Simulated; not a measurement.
# The 1T-SnS2 bilayer (AA) between two gates

Aim: charge, voltage and capacitance of the 1T-SnS2 bilayer (AA) in a field-effect set-up.

Program: an electronic-structure code. Level of theory: plane-wave DFT, PBE-D3(BJ), built-in PAW. Results are calculated unless marked as measured.

## 1. Starting point

The cell holds 6 atoms: 4 S and 2 Sn. Its edges and angles: a = 3.700 Å, b = 3.700 Å, c = 44.230 Å, α = 90.0°, β = 90.0°, γ = 120.0°. Regions: layer 1: 1T-SnS2, 3 atoms (2 S and 1 Sn); layer 2: 1T-SnS2, 3 atoms (2 S and 1 Sn). Vacuum lies along c.

## 2. Relaxation

The starting cell is a guess, so the in-plane lattice and the atoms are relaxed first, with the slab cut off from its images along the normal.

input.yaml reads:

```yaml
crystal:
  lattice:
    - [3.7, 0.0, 0.0]
    - [-1.85, 3.204293994, 0.0]
    - [0.0, 0.0, 44.2303336865]
  atoms:
    - { symbol: S, position: [0.6666666667, 0.3333333333, 0.4250476637] }
    - { symbol: Sn, position: [0.0, 0.0, 0.4455671432] }
    - { symbol: S, position: [0.3333333333, 0.6666666667, 0.4660866225] }
    - { symbol: S, position: [0.6666666667, 0.3333333333, 0.5339133775] }
    - { symbol: Sn, position: [0.0, 0.0, 0.5544328568] }
    - { symbol: S, position: [0.3333333333, 0.6666666667, 0.5749523363] }
  periodic: [true, true, false]
kpoints:
  mp_grid: { grid: [12, 12, 1] }
hamiltonian:
  xc: pbe
  dispersion: d3bj
scf:
  occupations: { method: fermi_dirac, width: 0.05 }
  convergence: { dr2_threshold: 1.0e-09 }
relax:
  f_tol: 0.004
  max_steps: 90
  cell: {}
output:
  write_potential: true
  write_density: true
  volumetric_format: npy
```

Command:

```console
dft run input.yaml --threads 4 --pin off --max-ram 16384MiB --backend cpu --events-out ev --progress --plain --runs-dir out
```

Numbers of over 12 decimals in the logs are rounded to 6 here.

What it wrote:

```text
Warning: relax.cell: scf.convergence.dr2_threshold = 1e-9 eV is looser than the 2.16944839217e-10 eV advised for a relaxation that steers and ends on the stress (1e-10 eV for each atom of the cell: 6, times the square of relax.cell.stress_2d_tol = 0.05 N/m over 16.6 Å (the atoms' height at the walk's start and 5 Å past either face), 3.007e-2 GPa, over a crystal's default 0.05). What an SCF threshold leaves in a stress goes as its square root, and in the free energy as the threshold itself, and one threshold admits the most on a small cell: [figures from the program's tests cut] Set scf.convergence.dr2_threshold to 2.16944839217e-10 eV or tighter. [rest of the remark cut]
Engine: dft, aarch64-unknown-linux-gnu
Pseudopotentials: kind: paw
Pseudopotential: S, paw, valence charge 6, recommended cutoff 420 eV (normal), S.paw
Pseudopotential: Sn, paw, valence charge 14, recommended cutoff 420 eV (normal), Sn.paw
Functional definition: PBE
  parameter kappa = 0.804
  parameter beta = 0.066725
  exchange = pbe_x(kappa = kappa, mu = beta*pi^2/3)
  correlation = pbe_c(beta = beta)
Crystal: 6 atoms, lattice volume = 524.390 Å³
Basis set: ecut = 420 eV, 10287 PW (Γ), exchange–correlation on 50×50×600 points (8 copies of the dense FFT grid, shifted against one another)
Bands: 32, of which v1, the nominal top of the filled ones, is band 26 counted from 1 (25 counted from 0)
Symmetry: 12 space group operations
Space group: P-3m1 (ITA 164), of the structure as read, at distance tolerance 8.1e-5 Å
k-points: 19 of 144
Non-local potential: S, projectors of the file, l = 0: 2, l = 1: 2, l = 2: 2
Non-local potential: Sn, projectors of the file, l = 0: 2, l = 1: 2, l = 2: 2, l = 3: 2
PAW form: soft (Blöchl's): semilocal exchange-correlation on the pseudo side does not see the compensation charge
PAW one-centre angular grid: S, 110 points (default); XC on 64 Gauss nodes
PAW one-centre angular grid: Sn, 590 points (default); XC on 64 Gauss nodes
Initial density: superposition of atomic densities (neutral atoms: chi_scale 0, normalization atom), corrected by the library's trained network
Initial wavefunctions: pseudopotential atomic-orbital guess
Functional: x = pbe(κ = 0.804, μ = 0.219515), c = pbe(β = 0.066725)
SCF iter   1: F=—  HF=-15653.538940 eV  |F-HF|=—  |Δ(HF+E_count)|=         —  Δρ=2.22e-3  dr2=4.23e-2  ethr=1.77e-3  ⟨swp⟩=21.5  Hψ=5969  notcnv=0
preconditioner: auto → Resta (q_TF=auto, 1.856 Å⁻¹)  ε∞=1.5  [insulator: Δε(μ)=1.348 eV  Ē_g=16.508 eV  σ=0.050 eV  W_gap=1.00  n_scr=26 (ndim 8)  ℏωp=11.7 eV  f_vac=0.762  D(μ)=0.00/eV (n_scr^D=0)  ε∞_Penn≈1.5  vacuum switching on, ρ_ref=2.0e-2 e/Å³]
SCF iter   2: F=—  HF=-15653.524928 eV  |F-HF|=—  |Δ(HF+E_count)|=   1.40e-2  Δρ=8.15e-4  dr2=7.94e-3  ethr=8.13e-5  ⟨swp⟩=4.4  Hψ=1757  notcnv=0  defer=28
SCF iter   3: F=—  HF=-15653.524889 eV  |F-HF|=—  |Δ(HF+E_count)|=   3.95e-5  Δρ=4.97e-4  dr2=6.22e-3  ethr=1.53e-5  ⟨swp⟩=3.9  Hψ=1473  notcnv=0  defer=27
SCF iter   4: F=—  HF=-15653.524261 eV  |F-HF|=—  |Δ(HF+E_count)|=   6.28e-4  Δρ=2.41e-4  dr2=2.18e-4  ethr=1.20e-5  ⟨swp⟩=2.9  Hψ=981  notcnv=0  defer=27
SCF iter   5: F=—  HF=-15653.524645 eV  |F-HF|=—  |Δ(HF+E_count)|=   3.84e-4  Δρ=4.96e-5  dr2=1.32e-5  ethr=4.19e-7  ⟨swp⟩=3.7  Hψ=1490  notcnv=0  defer=27
SCF iter   6: F=—  HF=-15653.524641 eV  |F-HF|=—  |Δ(HF+E_count)|=   4.33e-6  Δρ=1.41e-5  dr2=8.63e-7  ethr=2.53e-8  ⟨swp⟩=2.8  Hψ=1341  notcnv=0  defer=27
SCF iter   7: F=—  HF=-15653.524616 eV  |F-HF|=—  |Δ(HF+E_count)|=   2.53e-5  Δρ=3.27e-6  dr2=5.49e-8  ethr=1.66e-9  ⟨swp⟩=3.5  Hψ=1449  notcnv=0  defer=27
SCF iter   8: F=—  HF=-15653.524616 eV  |F-HF|=—  |Δ(HF+E_count)|=   9.40e-8  Δρ=1.06e-6  dr2=6.28e-9  ethr=1.06e-10  ⟨swp⟩=3.1  Hψ=1219  notcnv=0  defer=27
SCF iter   9: F=-15653.524616 eV  HF=-15653.524616 eV  |F-HF|=1.56e-9  |Δ(HF+E_count)|=   1.11e-8  Δρ=2.51e-7  dr2=3.22e-10  ethr=1.92e-12  ⟨swp⟩=13.8  Hψ=5777  notcnv=0
SCF 1 converged in 9 iterations: F = -15653.524616 eV  dr2 = 3.22e-10
  greatest PAW one-centre occupation: 0.994 electrons in one spin orbital (limit 2), on the Sn atom at site 4 (counted from 0), in its partial waves of l = 2
relax step   1: F+E_penalty+E_count = -15653.52461585 eV  Δ(F+E_penalty+E_count) = +0.000e0 eV  max|allowed force component| = 6.120e0 eV/Å  Δτ_max = 0.0000 Å  P = +49.387 N/m  Ω = 524.390 Å³  fix = [c, alpha, beta]  reactions: c +0.000 N/m  (9 SCF iters, accepted)
Crystal: 6 atoms, lattice volume = 542.844 Å³
Basis set: ecut = 420 eV, 10659 PW (Γ), exchange–correlation on 50×50×600 points (8 copies of the dense FFT grid, shifted against one another)
Initial density: handed on by an earlier stage of this run
Initial wavefunctions: those handed on with the density
iter 1 solved again at ethr=6.72e-4 eV; its pass at ethr=3.10e-3 eV (dr2=3.49e-1 eV) is discarded
SCF iter   1: F=—  HF=-15658.130318 eV  |F-HF|=—  |Δ(HF+E_count)|=         —  Δρ=6.37e-3  dr2=3.48e-1  ethr=6.72e-4  ⟨swp⟩=2.3  Hψ=5253  notcnv=0
preconditioner: auto → Resta (q_TF=auto, 1.845 Å⁻¹)  ε∞=1.5  [insulator: Δε(μ)=1.163 eV  Ē_g=15.971 eV  σ=0.050 eV  W_gap=1.00  n_scr=24 (ndim 8)  ℏωp=11.5 eV  f_vac=0.757  D(μ)=0.00/eV (n_scr^D=0)  ε∞_Penn≈1.5  vacuum switching on, ρ_ref=1.8e-2 e/Å³]
SCF iter   2: F=—  HF=-15658.042716 eV  |F-HF|=—  |Δ(HF+E_count)|=   8.76e-2  Δρ=2.72e-3  dr2=2.32e-2  ethr=6.69e-4  ⟨swp⟩=4.7  Hψ=1271  notcnv=0  defer=1
SCF iter   3: F=—  HF=-15658.042826 eV  |F-HF|=—  |Δ(HF+E_count)|=   1.10e-4  Δρ=1.44e-3  dr2=1.24e-2  ethr=4.45e-5  ⟨swp⟩=3.5  Hψ=1436  notcnv=0  defer=8
SCF iter   4: F=—  HF=-15658.043442 eV  |F-HF|=—  |Δ(HF+E_count)|=   6.16e-4  Δρ=7.84e-4  dr2=1.18e-2  ethr=2.38e-5  ⟨swp⟩=3.6  Hψ=1220  notcnv=0  defer=8
SCF iter   5: F=—  HF=-15658.042105 eV  |F-HF|=—  |Δ(HF+E_count)|=   1.34e-3  Δρ=3.19e-4  dr2=1.66e-3  ethr=2.28e-5  ⟨swp⟩=2.5  Hψ=746  notcnv=0  defer=8
SCF iter   6: F=—  HF=-15658.041857 eV  |F-HF|=—  |Δ(HF+E_count)|=   2.48e-4  Δρ=8.35e-5  dr2=1.34e-4  ethr=3.20e-6  ⟨swp⟩=2.9  Hψ=995  notcnv=0  defer=8
SCF iter   7: F=—  HF=-15658.041858 eV  |F-HF|=—  |Δ(HF+E_count)|=   7.60e-7  Δρ=2.33e-5  dr2=7.05e-6  ethr=2.58e-7  ⟨swp⟩=3.1  Hψ=1215  notcnv=0  defer=8
SCF iter   8: F=—  HF=-15658.041906 eV  |F-HF|=—  |Δ(HF+E_count)|=   4.77e-5  Δρ=8.68e-6  dr2=4.89e-7  ethr=1.36e-8  ⟨swp⟩=3.4  Hψ=1459  notcnv=0  defer=8
SCF iter   9: F=—  HF=-15658.041884 eV  |F-HF|=—  |Δ(HF+E_count)|=   2.15e-5  Δρ=1.55e-6  dr2=1.37e-8  ethr=9.40e-10  ⟨swp⟩=3.0  Hψ=1445  notcnv=0  defer=8
[...]
[... from here on, the SCF cycles and remarks between the steps are left out ...]
relax step   4: F+E_penalty+E_count = -15660.33983044 eV  Δ(F+E_penalty+E_count) = -4.817e-1 eV  max|allowed force component| = 3.608e-1 eV/Å  Δτ_max = 0.1922 Å  P = +0.528 N/m  Ω = 533.823 Å³  energy of the carried Pulay correction = -1.472e-3 eV  fix = [c, alpha, beta]  reactions: c +0.000 N/m  (10 SCF iters, accepted)
relax step   5: F+E_penalty+E_count = -15660.48574009 eV  Δ(F+E_penalty+E_count) = -1.459e-1 eV  max|allowed force component| = 1.768e-1 eV/Å  Δτ_max = 0.2000 Å  P = -0.734 N/m  Ω = 528.735 Å³  energy of the carried Pulay correction = -6.812e-4 eV  fix = [c, alpha, beta]  reactions: c -0.000 N/m  (10 SCF iters, accepted)
relax step   6: F+E_penalty+E_count = -15660.54730531 eV  Δ(F+E_penalty+E_count) = -6.157e-2 eV  max|allowed force component| = 1.247e-1 eV/Å  Δτ_max = 0.1946 Å  P = -0.269 N/m  Ω = 517.405 Å³  energy of the carried Pulay correction = +1.107e-3 eV  fix = [c, alpha, beta]  reactions: c -0.000 N/m  (10 SCF iters, accepted)
relax step   7: F+E_penalty+E_count = -15660.55620137 eV  Δ(F+E_penalty+E_count) = -8.896e-3 eV  max|allowed force component| = 1.611e-2 eV/Å  Δτ_max = 0.0760 Å  P = +0.022 N/m  Ω = 515.660 Å³  energy of the carried Pulay correction = +1.386e-3 eV  fix = [c, alpha, beta]  reactions: c +0.000 N/m  (10 SCF iters, accepted)
relax step   8: F+E_penalty+E_count = -15660.55670998 eV  Δ(F+E_penalty+E_count) = -5.086e-4 eV  max|allowed force component| = 5.343e-3 eV/Å  Δτ_max = 0.0211 Å  P = -0.019 N/m  Ω = 515.633 Å³  energy of the carried Pulay correction = +1.390e-3 eV  fix = [c, alpha, beta]  reactions: c -0.000 N/m  (8 SCF iters, accepted)
relax step   9: F+E_penalty+E_count = -15660.55676619 eV  Δ(F+E_penalty+E_count) = -5.621e-5 eV  max|allowed force component| = 7.899e-4 eV/Å  Δτ_max = 0.0051 Å  P = -0.003 N/m  Ω = 515.482 Å³  energy of the carried Pulay correction = +1.414e-3 eV  fix = [c, alpha, beta]  reactions: c -0.000 N/m  (7 SCF iters, accepted)
relax step  10: F+E_penalty+E_count = -15660.55617602 eV  Δ(F+E_penalty+E_count) = +5.902e-4 eV  max|allowed force component| = 7.811e-4 eV/Å  Δτ_max = 0.0000 Å  P = -0.070 N/m  Ω = 515.482 Å³  fix = [c, alpha, beta]  reactions: c -0.000 N/m  stress off target by 6.95e-2 N/m on what of the cell is left free  SCF on the basis re-selected at this cell (its energy is not comparable with the rows above)  (6 SCF iters)
relax step  11: F+E_penalty+E_count = -15660.55622220 eV  Δ(F+E_penalty+E_count) = -4.618e-5 eV  max|allowed force component| = 1.038e-3 eV/Å  Δτ_max = 0.0017 Å  P = -0.014 N/m  Ω = 515.152 Å³  energy of the carried Pulay correction = +2.289e-5 eV  fix = [c, alpha, beta]  reactions: c -0.000 N/m  (6 SCF iters, accepted)
iter 1 solved again at ethr=4.50e-7 eV; its pass at ethr=3.10e-3 eV (dr2=2.34e-4 eV) is discarded
SCF iter   1: F=—  HF=-15660.556207 eV  |F-HF|=—  |Δ(HF+E_count)|=         —  Δρ=1.46e-6  dr2=5.68e-9  ethr=4.50e-7  ⟨swp⟩=5.1  Hψ=7246  notcnv=0
eigensolver tolerance schedule: the retry pair's looser diagonalisation over-reported the residual by 41190.07 of it (diagonalisation noise at an unbounded share of the residual, at the tolerance the schedule requests for it); recorded, not acted on — ethr = c·dr2/N_el stays at c = 1.0e-1
SCF iter   2: F=—  HF=-15660.556195 eV  |F-HF|=—  |Δ(HF+E_count)|=   1.23e-5  Δρ=9.55e-7  dr2=3.04e-9  ethr=1.09e-11  ⟨swp⟩=6.9  Hψ=2860  notcnv=0
SCF iter   3: F=-15660.556195 eV  HF=-15660.556195 eV  |F-HF|=5.48e-10  |Δ(HF+E_count)|=   1.00e-9  Δρ=5.92e-7  dr2=8.95e-10  ethr=1.92e-12  ⟨swp⟩=16.2  Hψ=5951  notcnv=0
SCF 12 converged in 3 iterations: F = -15660.556195 eV  dr2 = 8.95e-10
relax step  12: F+E_penalty+E_count = -15660.55619459 eV  Δ(F+E_penalty+E_count) = +2.761e-5 eV  max|allowed force component| = 1.045e-3 eV/Å  Δτ_max = 0.0000 Å  P = -0.013 N/m  Ω = 515.152 Å³  fix = [c, alpha, beta]  reactions: c -0.000 N/m  stress off target by 1.34e-2 N/m on what of the cell is left free  SCF on the basis re-selected at this cell (its energy is not comparable with the rows above)  (3 SCF iters)
basis re-selected at this cell: Δ(F+E_penalty+E_count) = +2.761e-5 eV, ΔP = +0.000 N/m vs the last step (what re-selecting the basis moved, of the pressure what is left beyond the Pulay correction that the steps carried, after the strain that the cell walked since its last selection, with what the two solves' SCF thresholds leave and, on support functions, any second-order correction that the steps lacked; it is no m [...]
WARN: The output density's exchange-correlation potential varies sharply where the density is thin. Do not read a vacuum level from v_tot or v_xc, or from such a field of the output density. On a cell that repeats whose density bears no net charge and no dipole along the vacuum's axis use v_es (v_loc + v_h of the components); under efield.dipole_correction with no amplitude use v_es + v_field, which holds any externa [...]
SCF converged after 3 iterations
Free energy (F): -15660.556195 eV
Harris-Foulkes:  -15660.556195 eV  (|F-HF|=5.48e-10)
Internal energy: -15660.556195 eV  (E = F + TS)
E sigma→0 (E₀):  -15660.556195 eV
Entropy (-TS):   -0.000000 eV (-0.000 meV/atom)
Fermi energy:    -5.935352 eV
--- Per-component energies (eV) ---
  E_band       = -918.696129
  E_kinetic    = 800.475883
  E_local      = -159771.097048  (includes V_loc(G=0)·N_el)
  E_nonlocal   = 53.963516
  E_hartree    = 79642.449060
  E_xc         = -1149.123310
  E_vxc        = -537.085876  (∫ρ·V_xc dr)
  E_paw        = -10686.448797  (= ΣΔE_a)
  E_vpaw       = -749.851398  (= ΣTr[D̂ρ^β])
  E_aug_tail   = 0.000006  (compensation charges beyond the density's cutoff)
  E_ewald      = 75450.891669
  E_disp       = -1.667172  (pairwise vdW)
  E_smearing   = -0.000000  (= −TS)
  E_closure    = 0.000000  (closes the sum)
  Σ components = -15660.556195   (vs F -15660.556195, Δ=0.00e0)
--- Forces (eV/Å), atoms counted from 1 ---
  atom   1  S      0.00000000    -0.00000000    -0.00104469
  atom   2  Sn     0.00000000     0.00000000    -0.00030117
  atom   3  S     -0.00000000     0.00000000     0.00030020
  atom   4  S     -0.00000000    -0.00000000    -0.00030020
  atom   5  Sn     0.00000000    -0.00000000     0.00030117
  atom   6  S      0.00000000     0.00000000     0.00104469
  max |Σ_I F_I| component: 7.34e-17 eV/Å
--- 2D stress c σ (N/m, compression-positive) ---
       -0.013382       0.000000      -0.000000
        0.000000      -0.013382      -0.000000
       -0.000000      -0.000000      -0.000000
  P = ½ c Tr σ = -0.0134 N/m
--- Band table (eV; the first three rows and the last of 19) ---
  k-point 0: bands = [... 22 lower, -6.9245, -6.9245, -6.8493, -6.8493, -4.5512, -3.9020, -2.9522, -2.9164, ... 2 higher]
  k-point 1: bands = [... 22 lower, -7.1569, -6.9651, -6.8637, -6.7743, -4.1776, -3.7801, -2.5615, -2.5131, ... 2 higher]
  k-point 2: bands = [... 22 lower, -7.6944, -6.9304, -6.8636, -6.7393, -3.9334, -3.7393, -2.1406, -1.9286, ... 2 higher]
  k-point 18: bands = [... 22 lower, -7.7348, -7.7348, -7.1495, -7.1495, -4.4164, -3.8586, -0.9855, -0.9855, ... 2 higher]
  the weakly bound empty levels are not read free of the cell's end (no_gap_told)
--- Relaxed structure (10 steps of the walk, 10 accepted, 2 SCFs on fresh bases) ---
  F+E_penalty+E_count = -15660.55619459 eV   max|allowed force component| = 1.045e-3 eV/Å   (the final SCF, on the basis selected at the relaxed cell)
  cell:  # Å, volume = 515.1515 Å³
    - [3.667263, 0.0, 0]
    - [-1.833632, 3.175943, 0]
    - [0, 0, 44.2303336865]
  atoms:
    - { symbol: S, position: [0.666667, 0.333333, 0.400770] }
    - { symbol: Sn, position: [-9.979956456441352e-18, 0, 0.434288] }
    - { symbol: S, position: [0.333333, 0.666667, 0.467751] }
    - { symbol: S, position: [0.666667, 0.333333, 0.532249] }
    - { symbol: Sn, position: [9.97995645644141e-18, 0, 0.565712] }
    - { symbol: S, position: [0.333333, 0.666667, 0.599230] }
```

Run time: 97 s. Hardware: 4 threads of Arm Neoverse V1, shared host; peak memory 1 GiB; 6.3 min of CPU time.

Step by step:

| step | energy less that of the first step (eV) | largest force component (eV/Å) | volume (Å³) |
| --- | --- | --- | --- |
| 1 | 0.0000 | 6.1201 | 524.39 |
| 2 | -4.5173 | 3.4876 | 542.84 |
| 3 | -6.3335 | 1.6442 | 541.73 |
| 4 | -6.8152 | 0.3608 | 533.82 |
| 5 | -6.9611 | 0.1768 | 528.73 |
| 6 | -7.0227 | 0.1247 | 517.40 |
| 7 | -7.0316 | 0.0161 | 515.66 |
| 8 | -7.0321 | 0.0053 | 515.63 |
| 9 | -7.0321 | 0.0008 | 515.48 |
| 10* | -7.0316 | 0.0008 | 515.48 |
| 11 | -7.0316 | 0.0010 | 515.15 |
| 12* | -7.0316 | 0.0010 | 515.15 |

Relaxation steps marked * repeat the geometry before them on a plane-wave basis chosen anew for their cell, so energy and pressure can jump there.

The run keeps the 12 symmetry operations that it works with, so distortions that break them were not tested.

| cell as run | before | after | change |
| --- | --- | --- | --- |
| a (Å) | 3.700 | 3.667 | -0.9 % |
| b (Å) | 3.700 | 3.667 | -0.9 % |

The atoms that moved most (Å, along periodic axes as changes of fractional coordinates times the final cell, across vacuum about the mean position):

| atom | dx | dy | dz | length |
| --- | --- | --- | --- | --- |
| S6 | 0.000 | 0.000 | 1.074 | 1.074 |
| S1 | 0.000 | 0.000 | -1.074 | 1.074 |
| Sn5 | 0.000 | 0.000 | 0.499 | 0.499 |
| Sn2 | 0.000 | 0.000 | -0.499 | 0.499 |
| S4 | 0.000 | 0.000 | -0.074 | 0.074 |
| S3 | 0.000 | 0.000 | 0.074 | 0.074 |

Final coordinates:

```cif
data_structure
_symmetry_space_group_name_H-M 'P 1'
_symmetry_Int_Tables_number 1
_cell_length_a 3.6673
_cell_length_b 3.6673
_cell_length_c 44.2303
_cell_angle_alpha 90.000
_cell_angle_beta 90.000
_cell_angle_gamma 120.000
_cell_volume 515.15
loop_
_atom_site_label
_atom_site_type_symbol
_atom_site_fract_x
_atom_site_fract_y
_atom_site_fract_z
_atom_site_occupancy
S1 S 0.66667 0.33333 0.40077 1
Sn2 Sn 0.00000 0.00000 0.43429 1
S3 S 0.33333 0.66667 0.46775 1
S4 S 0.66667 0.33333 0.53225 1
Sn5 Sn 0.00000 0.00000 0.56571 1
S6 S 0.33333 0.66667 0.59923 1
```

The lattice constant a goes from 3.700 to 3.667 Å.

[end of part 1 of 3]

[Logs are printed without paths, hosts, clocks, repeated set-up lines and the standing remarks that a program may print on its own settings, such as how far it seeks lower states.]

[Hosts, paths, dates, database ids (printed as entryN), source tags and the programs' standing remarks are cut or masked in the printed files.]

[Maps of the electrostatic potential energy from the program leave out the sawtooth potential of an applied field or a dipole correction, so their vacuum need not be flat; planar profiles and work functions include it.]
